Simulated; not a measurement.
# Ag(110) / 1 layer Au(110) / Ag(110): resistance against film thickness, part 3 of 3

Aim: what a thin film of another metal adds to the resistance, first Ag(110) / 1 layer Au(110) / Ag(110).

unnamed code; plane-wave DFT, LDA, PAW files; ballistic transport by layer matching (Landauer), zero bias; PAW set soft_1.

So far. Step 6 (With 9 layers, k-mesh 13×9×1, film layers 9): The conductance of the junction is 8.3e14 S/m², 0.47 % over the 8.3e14 S/m² of the last finished run, within the error estimates, leads' steps apart, of 4.8 and 4.9 %.

### 7. The ladder

Times are for 4 threads of Arm Neoverse N1, shared host. Results by setting:

| no. | film layers | area resistance that the stack adds (contact term taken off, spin by spin) (fΩ m²) | conductance of the junction (S/m²) | time | memory (GiB) |
| --- | --- | --- | --- | --- | --- |
| 1 | 1 | 0.06641 | 8.54e14 | 12 min | 2.1 |
| 2 | 3 | 0.1227 | 8.16e14 | 6.9 min | 2.6 |
| 3 | 5 | 0.1087 | 8.26e14 | 6.5 min | 2.2 |
| 4 | 7 | 0.1004 | 8.29e14 | 7.6 min | 2.7 |
| 5 | 9 | 0.09846 | 8.33e14 | 8.6 min | 3.2 |

### 8. With 3 layers

The run is repeated with changed settings as a check of sensitivity.

This step: plane-wave DFT, LDA, PAW files; ballistic transport by layer matching (Landauer), zero bias; changed: output.transmission.kmesh = [6, 4]; PAW set soft_1.

System of this step: Ag(110) / 3 layers Au(110) / Ag(110). The cell holds 16 atoms: 13 Ag and 3 Au. Cell: a = 2.889 Å, b = 4.086 Å, c = 23.090 Å, α = 90.0°, β = 90.0°, γ = 90.0°. It derives from Ag and Au. Regions: lead, 13 atoms (13 Ag); films, 3 atoms (3 Au). The structure is stacked along c, and the current runs across the ab planes.

input.yaml

```yaml
crystal:
  lattice:
    - [2.8893797293, 0.0, 0.0]
    - [0.0, 4.0862, 0.0]
    - [0.0, 0.0, 23.0897902739]
  atoms:
    - { symbol: Ag, position: [0.0, 0.0, 0.0312841704] }
    - { symbol: Ag, position: [0.5, 0.5, 0.0938525111] }
    - { symbol: Ag, position: [0.0, 0.0, 0.1564208518] }
    - { symbol: Ag, position: [0.5, 0.5, 0.2189891925] }
    - { symbol: Ag, position: [0.0, 0.0, 0.2815575332] }
    - { symbol: Ag, position: [0.5, 0.5, 0.3441258739] }
    - { symbol: Au, position: [0.0, 0.0, 0.4065119727] }
    - { symbol: Au, position: [0.5, 0.5, 0.4687158296] }
    - { symbol: Au, position: [0.0, 0.0, 0.5309196866] }
    - { symbol: Ag, position: [0.5, 0.5, 0.5933057854] }
    - { symbol: Ag, position: [0.0, 0.0, 0.6558741261] }
    - { symbol: Ag, position: [0.5, 0.5, 0.7184424668] }
    - { symbol: Ag, position: [0.0, 0.0, 0.7810108075] }
    - { symbol: Ag, position: [0.5, 0.5, 0.8435791482] }
    - { symbol: Ag, position: [0.0, 0.0, 0.9061474889] }
    - { symbol: Ag, position: [0.5, 0.5, 0.9687158296] }
kpoints:
  mp_grid: { grid: [13, 9, 2] }
hamiltonian:
  xc: lda
  pseudopotentials: { kind: paw, paw: { folder: soft_1 }, xc_functional: pbe }
scf:
  occupations: { method: fermi_dirac, width: 0.1 }
output:
  transmission: { leads: [[0, 1]], kmesh: [6, 4], e_range: [-0.27, 0.27], de: 0.036 }
  write_potential: true
  write_density: true
  volumetric_format: npy
```

Command:

```
$ dft run input.yaml --threads 4 --pin off --max-ram 8192MiB --backend cpu --events-out ev --progress --plain --runs-dir out
```

Numbers of over 12 decimals in the logs are rounded to 6 here.

Output:

```text
[...]
Crystal: 16 atoms, lattice volume = 272.612 Å³
Basis set: ecut = 420 eV, 5337 PW (Γ)
Bands: 183, of which v1, the nominal top of the filled ones, is band 152 counted from 1 (151 counted from 0)
Symmetry: 8 space group operations
[...]
k-points: 70 of 234
[...]
SCF iter   1: F=—  HF=-135591.392812 eV  |F-HF|=—  |Δ(HF+E_count)|=         —  Δρ=2.19e-1  dr2=1.50e3  ethr=3.10e-3  ⟨swp⟩=4.7  Hψ=38745  notcnv=0  defer=420
[...]
SCF iter  14: F=-135555.678646 eV  HF=-135555.678646 eV  |F-HF|=6.37e-8  |Δ(HF+E_count)|=   5.24e-8  Δρ=3.00e-6  dr2=6.69e-8  ethr=3.29e-11  ⟨swp⟩=10.5  Hψ=50980  notcnv=0
SCF 1 converged in 14 iterations: F = -135555.678646 eV  dr2 = 6.69e-8
[...]
transmission: 36 of 360 steps passed
transmission: 74 of 360 steps passed
[...]
transmission: 360 of 360 steps passed
SCF converged after 14 iterations
Free energy (F): -135555.678646 eV
[...]
Internal energy: -135555.538733 eV  (E = F + TS)
E sigma→0 (E₀):  -135555.608689 eV
Entropy (-TS):   -0.139912 eV (-8.745 meV/atom)
Fermi energy:    17.483954 eV
[...]
--- Band table (eV; the first three rows and the last of 70) ---
  k-point 0: bands = [... 148 lower, 15.1532, 15.1606, 15.5679, 16.9338, 16.9985, 18.8585, 19.4571, 19.5319, ... 27 higher]
  k-point 1: bands = [... 148 lower, 15.0763, 15.5679, 15.9313, 15.9802, 18.1271, 18.1919, 19.0114, 19.2446, ... 27 higher]
  k-point 2: bands = [... 148 lower, 15.1124, 15.1721, 15.5132, 16.9327, 16.9991, 18.0219, 18.8026, 19.0669, ... 27 higher]
  k-point 69: bands = [... 148 lower, 18.1467, 18.3534, 18.8142, 19.0057, 19.7638, 19.8290, 20.4170, 20.6808, ... 27 higher]
--- Transmission ---
  basis      : 101 plane waves across, 30 finite elements along
  points     : 12, standing for a mesh of 6 x 4
[...]
filled         : 11.8 meV over the level at which it is neutral
    channels       : 1.375000e0 a spin
[...]
slowest decay  : 0.1510 /Å at (0.0000, 0.5000)
  junction   : crystal 0 to crystal 0, -0.70 to 20.95 Å
    transmission   : 1.206928e0 a spin
[...]
resistance     : 1.6321e-4 Ω µm² beyond half of each lead's own
```

Wall time 2.9 min (4 threads of Arm Neoverse N1, shared host); peak memory 2.6 GiB.

Residual by cycle:

cycle, log10 residual and a bar from the least value:
```
        1        3.2 ##############################
        2        2.7 #############################
        3        1.5 #########################
        5        0.6 #######################
        6        0.0 #####################
        7       -0.5 ###################
        8       -1.1 ##################
        9       -2.3 ##############
       10       -3.0 ############
       12       -5.3 ######
       13       -6.3 ###
       14       -7.2
```

The run finished with changed settings (output.transmission.kmesh = [6, 4]); it serves as a test.

Side by side:

| quantity | this run | sound run | difference |
| --- | --- | --- | --- |
| ballistic conductance of the lead (S/m²) | 9.307e14 | 9.063e14 | 2.4e13 |
| lead conductance per cell (G₀) | 1.4183 | 1.3810 | 0.0373 |
| conductance of the junction (S/m²) | 8.080e14 | 8.155e14 | -7.6e12 |
| junction conductance per cell (G₀) | 1.2312 | 1.2427 | -0.0115 |
| area resistance that the stack adds (contact term taken off, spin by spin) (fΩ m²) | 0.16321 | 0.12275 | 0.0405 |

The two runs differ clearly in the area resistance that the stack adds (contact term taken off, spin by spin): 0.163 fΩ m² against 0.123 fΩ m².

### 9. Outcome

```json
{"area resistance, 1 layer": "0.0664 fΩ m²", "area resistance, 3 layers": "0.123 fΩ m²", "area resistance, 5 layers": "0.109 fΩ m²", "area resistance, 7 layers": "0.100 fΩ m²", "area resistance, 9 layers": "0.0985 fΩ m²"}
```

In words: The stack adds 0.066 fΩ m² with 1 layer and 0.098 fΩ m² with 9. From 3 to 9 layers it falls by 20 %, though no single step exceeds the two runs' error estimates together; nothing scatters inside a perfect film, so this is no ohmic growth. Atoms sit on ideal sites and aren't relaxed. Spin-orbit coupling is left out, which matters for Au.

[Logs are printed without paths, hosts, clocks, repeated set-up lines and the standing remarks that a program may print on its own settings, such as how far it seeks lower states.]

[Hosts, paths, dates, database ids (printed as entryN), source tags and the programs' standing remarks are cut or masked in the printed files.]
